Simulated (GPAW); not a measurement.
Entries from a set of simulations; values are calculated unless marked as measured.

```
Screening of a field by 1T-MgI2 monolayer
1.0
     4.20393    0.00000    0.00000
    -2.10196    3.64071    0.00000
     0.00000    0.00000   17.34860
I Mg
2 1
Direct
  0.66667 0.33333 0.40349
  0.33333 0.66667 0.59651
  0.00000 0.00000 0.50000
# method: GPAW, PAW setups; slab in vacuum (and 2 further levels or steps)
# program: GPAW 26.7.0
# settings of one run: mode pw, cutoff 400 eV, PBE, k mesh (9, 9), fermi-dirac smearing, smearing width 0.05 eV, nbands 200, dipole on, probe 4.8 Å, vac 7 Å
# cost: 9 runs, 17 min in all on 1 thread of Arm Neoverse V2, shared host (the runs of this entry)
# notes: The layer’s cell and atoms come from the relaxation; spin-orbit coupling and temperature are left out.
# work function, upper and lower face (Fermi level placed in the gap by the smearing): 4.229 and 4.235 eV
# ionisation energy from the upper face (highest filled level on the mesh): 6.47 eV
# electron affinity from the upper face (lowest empty Kohn-Sham level on the mesh): 2.75 eV
# dipole along the normal: 7.0e-4 e Å, near the numerical noise
# induced dipole per field: 0.438 e Å per V/Å
# out-of-plane polarisability per area, α/(ε0 A): 5.18 Å
```

[Logs are printed without paths, hosts, clocks, repeated set-up lines and the standing remarks that a program may print on its own settings, such as how far it seeks lower states.]

[Hosts, paths, dates, database ids (printed as entryN), source tags and the programs' standing remarks are cut or masked in the printed files.]
